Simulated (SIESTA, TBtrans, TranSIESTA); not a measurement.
# 5 atomic layers of AlAs(001), As-terminated, between Al(100) leads: electron transport, part 3 of 5

A study of how the conductance of 5 atomic layers of AlAs(001), As-terminated, between Al(100) leads changes with the level of theory. The current runs along the third cell vector; the first and last atoms are layers of the leads.

SIESTA 5.4.2, TranSIESTA 5.4.2 and TBtrans 5.4.2; PBE, numerical atomic orbitals (DZP), PseudoDojo norm-conserving files converted to PSML; other levels are named step by step (the session's first sound run).

So far. Step 2 (The electrode): SIESTA lists orbital radii in bohr. The longest on the lead's atoms, 7.97 bohr, is 4.22 Å, so two such orbitals overlap up to 8.43 Å; the nearest atoms of layers two apart are 10.30 Å apart. The projectors of the pseudopotentials let the Hamiltonian reach a little farther than the overlap. Step 3 (The junction at zero bias, case PBE, DZP): The open region is not held to a fixed charge; it ends 0.0033 electron over neutrality, which is small.

**4. Transmission at zero bias, case PBE, DZP**

This step: PBE, numerical atomic orbitals (DZP), PseudoDojo norm-conserving files converted to PSML; open system by non-equilibrium Green functions (TBtrans 5.4.2).

T(E) comes from the Green function of the saved Hamiltonian with both leads attached, energy by energy.

Contents of TBT.fdf:

```
TS.Voltage 0 eV
%block TBT.k
  12 0 0 0.0
  0 12 0 0.0
  0 0 1 0.0
%endblock TBT.k
%block TBT.Contour.line
  from -1.02 eV to 1.02 eV
  delta 0.04 eV
  method mid-rule
%endblock TBT.Contour.line
TBT.T.Bulk true
TBT.DOS.Gf true
TBT.T.Eig 0
TBT.Elecs.Eta 0.0001 eV
%include DEV.fdf
```

Command:

```console
$ OMP_NUM_THREADS=1 mpirun -n 4 tbtrans TBT.fdf > dzp.tbt0.out
```

The log of the run:

```text
[set-up: chosen lines alone; mixer, timer, moment and ruler lines and repeats of a warning are left out throughout]
                           *  WELCOME TO TBtrans  *
reinit: Reading from file TBT.fdf
reinit: System Label: DEV
tbt: Number of transport k-points = 74
tbt: Electronic temperature (reference)             =  300.0000 K
tbt: No applied bias
tbt:           >> Electrodes <<
tbt: >> Left
tbt:   Chemical shift                               =    0.000000 eV
tbt:   Electronic temperature                       =  300.000000 K
tbt:   Electrode self-energy imaginary Eta          =  0.1000E-03 eV
tbt: >> Right
tbt:   Chemical shift                               =    0.000000 eV
tbt:   Electronic temperature                       =  300.000000 K
tbt:   Electrode self-energy imaginary Eta          =  0.1000E-03 eV
ts:              >> TBtrans contour <<
 Left principal cell is perfect!
 Right principal cell is perfect!
Region (15): [A]-device
  [ 9 -- 23 ]
  [ 1 -- 8 ]
  [ 9 -- 14 ]
  [ 24 -- 31 ]
  [ 17 -- 23 ]
Region (3): [TRI] device region
tbt: [memory] sum of electrode and sparse: 22.988 MB
tbt: Estimated file size of DEV.TBT.nc: 6.069 MB
[...]
Currents (ensure entire Fermi function window):
Left -> Right, V [V] / I [A]:  0.00000     V /  0.00000     A
Left -> Right, V [V] / P [W]:  0.00000     V /  0.00000     W
```

Elapsed: 2.5 min, on 4 MPI ranks of Arm Neoverse V1, shared host; peak memory 0.26 GiB.

Numbers from this step:

- transmission at the Fermi level: 0.3094
- open channels of the lead: 3.173
- conductance: 0.3218 G₀
- conductance per area: 1.53e14 S/m²

One spin. The transmission by energy, zero at the Fermi level:

energy (eV), transmission and a bar from the least value:
```
   -1.000      0.226 ##
   -0.920      0.205 
   -0.880      0.197 
   -0.800      0.214 #
   -0.720      0.209 #
   -0.640      0.202 
   -0.600      0.204 
   -0.520      0.212 #
   -0.440      0.224 #
   -0.360      0.243 ##
   -0.320      0.248 ###
   -0.240      0.263 ####
   -0.160      0.281 ####
   -0.120      0.282 #####
   -0.040      0.295 #####
    0.000      0.309 ######
    0.040      0.339 ########
    0.120      0.415 ############
    0.160      0.447 #############
    0.240      0.476 ###############
    0.320      0.507 ################
    0.360      0.550 ###################
    0.440      0.571 ####################
    0.520      0.605 ######################
    0.600      0.633 #######################
    0.640      0.644 ########################
    0.720      0.672 #########################
    0.800      0.662 #########################
    0.880      0.703 ###########################
    0.920      0.732 ############################
    1.000      0.763 ##############################
```

At the mean Fermi level; k in fractions of b1, b2. Transmission by k, the first 40 of 74 rows:

```
      k1       k2    weight         t
 -0.4167        0   0.01389   0.04451
 -0.3333        0   0.01389    0.2105
   -0.25        0   0.01389    0.2815
 -0.1667        0   0.01389    0.4997
-0.08333        0   0.01389    0.4003
       0        0  0.006944    0.3009
     0.5        0  0.006944  0.001208
 -0.4167  0.08333   0.01389   0.02495
 -0.3333  0.08333   0.01389    0.1477
   -0.25  0.08333   0.01389   0.05407
 -0.1667  0.08333   0.01389   0.09092
-0.08333  0.08333   0.01389    0.1992
       0  0.08333   0.01389    0.3972
 0.08333  0.08333   0.01389    0.1992
  0.1667  0.08333   0.01389   0.09092
    0.25  0.08333   0.01389   0.05407
  0.3333  0.08333   0.01389    0.1477
  0.4167  0.08333   0.01389   0.02495
     0.5  0.08333   0.01389   0.01368
 -0.4167   0.1667   0.01389    0.2667
 -0.3333   0.1667   0.01389     0.481
   -0.25   0.1667   0.01389    0.3917
 -0.1667   0.1667   0.01389      0.38
-0.08333   0.1667   0.01389   0.08609
       0   0.1667   0.01389     0.497
 0.08333   0.1667   0.01389   0.08609
  0.1667   0.1667   0.01389      0.38
    0.25   0.1667   0.01389    0.3917
  0.3333   0.1667   0.01389     0.481
  0.4167   0.1667   0.01389    0.2667
     0.5   0.1667   0.01389   0.06615
 -0.4167     0.25   0.01389    0.3641
 -0.3333     0.25   0.01389    0.5956
   -0.25     0.25   0.01389    0.4642
 -0.1667     0.25   0.01389    0.3882
-0.08333     0.25   0.01389   0.05526
       0     0.25   0.01389    0.2815
 0.08333     0.25   0.01389   0.05526
  0.1667     0.25   0.01389    0.3882
    0.25     0.25   0.01389    0.4642
```

Mulliken DOS an atom, one spin over height of the atomic layer and energy from the Fermi level.

Ten even steps from '_' (0.046 states/eV) to '@' (0.302 states/eV), each cell a mean:
```
**##==**::**==##****
++##==**::**==##**++
++@@%%@@::@@%%@@**++
++##==++..++==##**++
++##==++..++==**++++
++##==++..++==##**++
++##==++..++==##**++
++##--++..++--##**++
++##==++..++==##**++
**##==++..++==####**
++**--==..==--****++
==++::::__::::++++==
==++::::__::::++++==
==++::::__::::++++==
==**----__====**++==
==**--::__----**++==
==**----__----**++==
==++::::__::::++++==
==++::..__::::++++==
==**--::__::--++++==
==++::::__::::++++==
==++::::__::::++++==
```
Columns: height of the atomic layer (Å) from 9.09 to 23.8 (not evenly spaced); rows upwards: energy from the Fermi level (eV) from -1 to 1.

One spin. The open channels of the lead by energy, zero at the Fermi level:

```
energy (eV)  open channels of the lead
     -1.000                       3.09
     -0.920                       3.14
     -0.880                       3.14
     -0.800                       3.09
     -0.720                       3.03
     -0.640                       3.03
     -0.600                       3.06
     -0.520                       3.01
     -0.440                       3.01
     -0.360                       3.12
     -0.320                       3.14
     -0.240                       3.20
     -0.160                       3.26
     -0.120                       3.26
     -0.040                       3.31
      0.000                       3.17
      0.040                       3.23
      0.120                       3.17
      0.160                       3.13
      0.240                       3.13
      0.320                       3.35
      0.360                       3.35
      0.440                       3.30
      0.520                       3.55
      0.600                       3.66
      0.640                       3.60
      0.720                       3.66
      0.800                       3.60
      0.880                       3.55
      0.920                       3.58
      1.000                       3.66
```

One spin; device region. Table of density of states, device by energy, zero at the Fermi level; read off at these points:

```
energy (eV)  density of states, device (states/eV)
     -1.000                                   2.40
     -0.920                                   2.19
     -0.800                                   2.40
     -0.720                                   2.20
     -0.600                                   2.18
     -0.520                                   2.34
     -0.440                                   2.38
     -0.360                                   3.17
     -0.320                                   2.12
     -0.240                                   2.17
     -0.160                                   2.20
     -0.040                                   2.28
      0.000                                   2.32
      0.040                                   2.49
      0.080                                   3.15
      0.160                                   3.12
      0.240                                   3.02
      0.320                                   2.77
      0.440                                   3.09
      0.520                                   3.00
      0.600                                   2.79
      0.720                                   2.86
      0.800                                   4.36
      0.920                                   3.05
      1.000                                   3.07
```

The conductance is 0.322 G0. By hand: With G0 = 2e²/h = 77.48 µS, G = 0.322 × 77.48 µS = 24.9 µS, a resistance of 40.1 kΩ a cell. Per area that is a resistance of 0.00655 Ω µm², or 5.89 fΩ m² once the contact resistance of the lead's 3.234 channels (thermal mean) is taken off.

**5. Self-consistent junction, 0 V**

This step: PBE, numerical atomic orbitals (TZP), PseudoDojo norm-conserving files converted to PSML; open system by non-equilibrium Green functions (TranSIESTA 5.4.2).

Changed here: basis TZP, energy shift 0.002 Ry. A smaller basis is cheaper as a rule and a larger one more complete; the conductance shows what that is worth. The electrode was run again at this level first.

Contents of DEV.fdf:

```
SystemLabel DEV
NumberOfAtoms 31
NumberOfSpecies 2
%block ChemicalSpeciesLabel
  1 13 Al
  2 33 As
%endblock ChemicalSpeciesLabel
LatticeConstant 1.0 Ang
%block LatticeVectors
  4.040000 0.000000 0.000000
  0.000000 4.040000 0.000000
  0.000000 0.000000 32.862418
%endblock LatticeVectors
AtomicCoordinatesFormat Ang
%block AtomicCoordinatesAndAtomicSpecies
  0.000000 0.000000 1.010000 1
  2.020000 2.020000 1.010000 1
  2.020000 0.000000 3.030000 1
  0.000000 2.020000 3.030000 1
  0.000000 0.000000 5.050000 1
  2.020000 2.020000 5.050000 1
  2.020000 0.000000 7.070000 1
  0.000000 2.020000 7.070000 1
  0.000000 0.000000 9.090000 1
  2.020000 2.020000 9.090000 1
  2.020000 0.000000 11.110000 1
  0.000000 2.020000 11.110000 1
  0.000000 0.000000 12.548749 2
  2.020000 0.000000 13.984979 1
  2.020000 2.020000 15.421209 2
  0.000000 2.020000 16.857439 1
  0.000000 0.000000 18.293669 2
  2.020000 0.000000 19.732418 1
  0.000000 2.020000 19.732418 1
  0.000000 0.000000 21.752418 1
  2.020000 2.020000 21.752418 1
  2.020000 0.000000 23.772418 1
  0.000000 2.020000 23.772418 1
  0.000000 0.000000 25.792418 1
  2.020000 2.020000 25.792418 1
  2.020000 0.000000 27.812418 1
  0.000000 2.020000 27.812418 1
  0.000000 0.000000 29.832418 1
  2.020000 2.020000 29.832418 1
  2.020000 0.000000 31.852418 1
  0.000000 2.020000 31.852418 1
%endblock AtomicCoordinatesAndAtomicSpecies
XC.Functional GGA
XC.Authors PBE
PAO.BasisSize TZP
PAO.EnergyShift 0.002 Ry
PAO.SplitNorm 0.15
Mesh.Cutoff 250 Ry
ElectronicTemperature 300 K
Spin non-polarized
MaxSCFIterations 200
SCF.MustConverge true
SCF.DM.Tolerance 0.002
SCF.H.Tolerance 0.03 eV
TS.SCF.DM.Tolerance 0.0001
TS.SCF.H.Tolerance 2.205e-04 Ry
SCF.Mixer.Method Pulay
SCF.Mixer.Weight 0.05
SCF.Mixer.History 10
WriteMullikenPop 1
%block kgrid.MonkhorstPack
  6 0 0 0.0
  0 6 0 0.0
  0 0 2 0.0
%endblock kgrid.MonkhorstPack
%block TS.Elecs
  Left
  Right
%endblock TS.Elecs
%block TS.Elec.Left
  HS ELEC.TSHS
  DM-init bulk
  chemical-potential Left
  semi-inf-direction -A3
  electrode-position 1
  bulk true
  Eta 0.0001 eV
  Out-of-core true
  tbt.Out-of-core false
%endblock TS.Elec.Left
%block TS.Elec.Right
  HS ELEC.TSHS
  DM-init bulk
  chemical-potential Right
  semi-inf-direction +A3
  electrode-position end -1
  bulk true
  Eta 0.0001 eV
  Out-of-core true
  tbt.Out-of-core false
%endblock TS.Elec.Right
%block TS.ChemPots
  Left
  Right
%endblock TS.ChemPots
%block TS.ChemPot.Left
  mu V/2
  contour.eq
    begin
      C-Left
      T-Left
    end
%endblock TS.ChemPot.Left
%block TS.Contour.C-Left
  part circle
  from -60.0 eV + V/2 to -10 kT + V/2
  points 40
  method g-legendre
%endblock TS.Contour.C-Left
%block TS.Contour.T-Left
  part tail
  from prev to inf
  points 10
  method g-fermi
%endblock TS.Contour.T-Left
%block TS.ChemPot.Right
  mu -V/2
  contour.eq
    begin
      C-Right
      T-Right
    end
%endblock TS.ChemPot.Right
%block TS.Contour.C-Right
  part circle
  from -60.0 eV - V/2 to -10 kT - V/2
  points 40
  method g-legendre
%endblock TS.Contour.C-Right
%block TS.Contour.T-Right
  part tail
  from prev to inf
  points 10
  method g-fermi
%endblock TS.Contour.T-Right
TS.Elecs.Neglect.Principal true
TS.Contours.Eq.Pole 2.5 eV
%block TS.Contours.nEq
  neq
%endblock TS.Contours.nEq
%block TS.Contour.nEq.neq
  part line
  from -|V|/2 - 5 kT to |V|/2 + 5 kT
  delta 0.02 eV
  method mid-rule
%endblock TS.Contour.nEq.neq
Diag.ParallelOverK true
SaveElectrostaticPotential true
DM.UseSaveDM true
SolutionMethod transiesta
TS.Voltage 0 eV
TS.SCF.dQ.Converge false
TS.Contours.nEq.Eta 0.005 eV
```

Command:

```console
$ OMP_NUM_THREADS=1 mpirun -n 4 siesta DEV.fdf > long.scf0.out
```

The log of the run:

```text
[set-up: chosen lines alone; mixer, timer, moment and ruler lines and repeats of a warning are left out throughout]
                           *  WELCOME TO SIESTA  *
reinit: Reading from file DEV.fdf
reinit: System Label: DEV
Semicore shell(s) with 10 electrons included in the valence for As
# WARNING: This information might be incomplete!
siesta: System type = bulk
initatomlists: Number of atoms, orbitals, and projectors:     31   542   558
redata: Spin configuration                          = none
redata: Mesh Cutoff                                 =   250.0000 Ry
redata: Max. number of SCF Iter                     =      200
Total number of electrons:   129.000000
siesta: k-grid: Number of k-points = 46
Electrode: Left has very few k-points in the semi-infinite direction, at least 20 is recommended.
ts: Voltage                                         =    0.0000 Volts
ts: Electronic temperature                          =  300.000000 K
ts: Solution method                                 =    BTD
ts:           >> Electrodes <<
ts: >> Left
ts:   Semi-infinite direction for electrode         = negative wrt. E3
ts:   Chemical shift                                =    0.000000 eV
ts:   Electronic temperature                        =  300.000000 K
ts:   Bulk H, S in electrode region                 =    T
ts: >> Right
ts:   Semi-infinite direction for electrode         = positive wrt. E3
ts:   Chemical shift                                =    0.000000 eV
ts:   Electronic temperature                        =  300.000000 K
ts:   Bulk H, S in electrode region                 =    T
ts:            >> Residual contour <<
ts:    Number of poles                              =   16
ts:          >> Equilibrium contour <<
 Left principal cell is extending out with 512 elements:
    Atom 8 connects with atom 2
    Orbital 134 connects with orbital 32
    Hamiltonian value: |H(134,13360)|@R=2 =  0.751E-05 eV
    Overlap          :  S(134,13360)|@R=2 =  0.249E-08
 Right principal cell is extending out with 512 elements:
    Atom 2 connects with atom 8
    Orbital 32 connects with orbital 134
    Hamiltonian value: |H(32,20126)|@R=-2 =  0.751E-05 eV
    Overlap          :  S(32,20126)|@R=-2 =  0.249E-08
Attempting to read DM, EDM from TSDE file... Failed...
Attempting to read DM from file... Failed...
transiesta: Initialization run using siesta
InitMesh: MESH = 40 x 40 x 320 = 512000
InitMesh: Mesh cutoff (required, used) =   250.000   262.061 Ry
[...]
iscf     Eharris(eV)        E_KS(eV)     FreeEng(eV)     dDmax    Ef(eV) dHmax(eV)
   scf:    1   -10146.473374   -10371.058815   -10371.075582  1.682380 -5.862901 81.537223
   scf:    2    -8123.439436    -9762.910922    -9762.945396  1.297415 -7.467616300.049170
   scf:    3   -10416.761113   -10420.405093   -10420.426400  1.131671 -6.053730  5.618433
   scf:    4   -10421.511010   -10421.109198   -10421.132676  0.042470 -6.073589  5.135548
   scf:    5   -10421.429377   -10421.333709   -10421.358094  0.037891 -6.126076  4.219086
[... further lines left out ...]
ts-scf:  198   128261.733756    42371.733138    42371.733138997.178190 -6.323809**********
ts-q:   163.456    21.976  -129.151    21.976     1.902 -0.468E+02
ts-scf:  199    39699.313545    40287.321428    40287.321428702.499151 -6.323809**********
ts-q:   172.676    21.976  -143.325    21.976     0.456 -0.532E+02
ts-scf:  200    61489.641417    48987.389454    48987.389454603.843542 -6.323809**********
SCF_NOT_CONV: SCF did not converge in maximum number of steps (required).
[...]
Stopping Program from Node:    3
```

Elapsed: 1.9 h, on 4 MPI ranks; peak memory 2.7 GiB.

The run stopped without converging, so none of its numbers is a property of the system.

The cycle did not converge within its cap.

**6. Self-consistent junction, 0 V, case functional LDA**

This step: LDA, numerical atomic orbitals (DZP), PseudoDojo norm-conserving files converted to PSML; open system by non-equilibrium Green functions (TranSIESTA 5.4.2).

Changed here: functional LDA. The functional moves the levels of the channel against the Fermi level. The electrode was run again at this level first.

Changes to DEV.fdf since step 5:

```diff
@@ -47,6 +47,6 @@
 %endblock AtomicCoordinatesAndAtomicSpecies
-XC.Functional GGA
-XC.Authors PBE
-PAO.BasisSize TZP
-PAO.EnergyShift 0.002 Ry
+XC.Functional LDA
+XC.Authors PW92
+PAO.BasisSize DZP
+PAO.EnergyShift 0.01 Ry
 PAO.SplitNorm 0.15
```

Command:

```console
$ OMP_NUM_THREADS=1 mpirun -n 4 siesta DEV.fdf > lda.scf0.out
```

The log of the run:

```text
[...]
initatomlists: Number of atoms, orbitals, and projectors:     31   418   558
siesta: k-grid: Number of k-points = 46
ts: Voltage                                         =    0.0000 Volts
Attempting to read DM, EDM from TSDE file... Failed...
Attempting to read DM from file... Failed...
InitMesh: MESH = 40 x 40 x 320 = 512000
[...]
iscf     Eharris(eV)        E_KS(eV)     FreeEng(eV)     dDmax    Ef(eV) dHmax(eV)
[...]
ts-scf:   16   -10981.182965   -10981.178032   -10981.178032  0.000182 -5.063654  0.020784
[...]
ts-scf:   18   -10981.176689   -10981.175833   -10981.175833  0.000065 -5.063654  0.003750
ts-q:    78.726    21.614     2.309    21.614     2.354  0.296E-02
ts-scf:   19   -10981.176077   -10981.175948   -10981.175948  0.000048 -5.063654  0.001298
[...]
SCF Convergence by DM+H criterion
max |DM_out - DM_in|         :     0.0000481551
max |H_out - H_in|      (eV) :     0.0012984660
     Q(TS) - Q(dev)          :     0.0029617940
SCF cycle converged after 19 iterations
Total charge                  [Q]  :    129.00296
Excess charge                [dQ]  :  2.96179E-03
siesta:         Total =  -10444.892612
siesta:         Fermi =      -5.063654
Job completed
```

Elapsed: 5.8 min, on 4 MPI ranks; peak memory 1.6 GiB.

The open region is not held to a fixed charge; it ends 0.0030 electron over neutrality, which is small. The largest force on an atom between the electrode layers and over 3 Å from them is 2.3 eV/Å, so this geometry lies well off its minimum at this level.

**7. Transmission at zero bias, case functional LDA**

This step: LDA, numerical atomic orbitals (DZP), PseudoDojo norm-conserving files converted to PSML; open system by non-equilibrium Green functions (TBtrans 5.4.2).

TBT.fdf is that of step 4.

Command:

```console
$ OMP_NUM_THREADS=1 mpirun -n 4 tbtrans TBT.fdf > lda.tbt0.out
```

The log of the run:

```text
[set-up: chosen lines alone; mixer, timer, moment and ruler lines and repeats of a warning are left out throughout]
                           *  WELCOME TO TBtrans  *
reinit: Reading from file TBT.fdf
reinit: System Label: DEV
tbt: Number of transport k-points = 74
tbt: Electronic temperature (reference)             =  300.0000 K
tbt: No applied bias
tbt:           >> Electrodes <<
tbt: >> Left
tbt:   Chemical shift                               =    0.000000 eV
tbt:   Electronic temperature                       =  300.000000 K
[...]
tbt:   Electronic temperature                       =  300.000000 K
tbt:   Electrode self-energy imaginary Eta          =  0.1000E-03 eV
ts:              >> TBtrans contour <<
 Left principal cell is perfect!
 Right principal cell is perfect!
Region (15): [A]-device
  [ 9 -- 23 ]
  [ 1 -- 8 ]
  [ 9 -- 14 ]
  [ 24 -- 31 ]
  [ 17 -- 23 ]
Region (3): [TRI] device region
tbt: [memory] sum of electrode and sparse: 22.984 MB
tbt: Estimated file size of DEV.TBT.nc: 6.069 MB
[...]
Currents (ensure entire Fermi function window):
Left -> Right, V [V] / I [A]:  0.00000     V /  0.00000     A
Left -> Right, V [V] / P [W]:  0.00000     V /  0.00000     W
```

The job ended after 2.4 min (4 MPI ranks; peak memory 0.26 GiB).

One spin. The transmission by energy, zero at the Fermi level:

```
energy (eV)  transmission
     -1.000         0.240
     -0.960         0.225
     -0.880         0.212
     -0.840         0.210
     -0.800         0.231
     -0.720         0.216
     -0.680         0.210
     -0.640         0.211
     -0.560         0.224
     -0.520         0.220
     -0.440         0.239
     -0.400         0.235
     -0.360         0.259
     -0.280         0.268
     -0.240         0.281
     -0.200         0.301
     -0.120         0.303
     -0.080         0.312
     -0.040         0.318
      0.000         0.325
      0.040         0.356
      0.080         0.434
      0.120         0.434
      0.200         0.467
      0.240         0.506
      0.280         0.522
      0.360         0.582
      0.400         0.595
      0.440         0.586
      0.520         0.626
      0.560         0.637
      0.640         0.670
      0.680         0.683
      0.720         0.697
      0.800         0.703
      0.840         0.723
      0.880         0.743
      0.960         0.769
      1.000         0.781
```

The conductance is 0.339 G0, 5.4 % over that of the case PBE, DZP. Per area that is a resistance of 0.00621 Ω µm², or 5.57 fΩ m² once the contact resistance of the lead's 3.304 channels (thermal mean) is taken off.

[end of part 3 of 5]

[Logs are printed without paths, hosts, clocks, repeated set-up lines and the standing remarks that a program may print on its own settings, such as how far it seeks lower states.]

[Hosts, paths, dates, database ids (printed as entryN), source tags and the programs' standing remarks are cut or masked in the printed files.]

[The hand estimate by Mott's formula is printed only where it lies within 25 % of the full integral.]
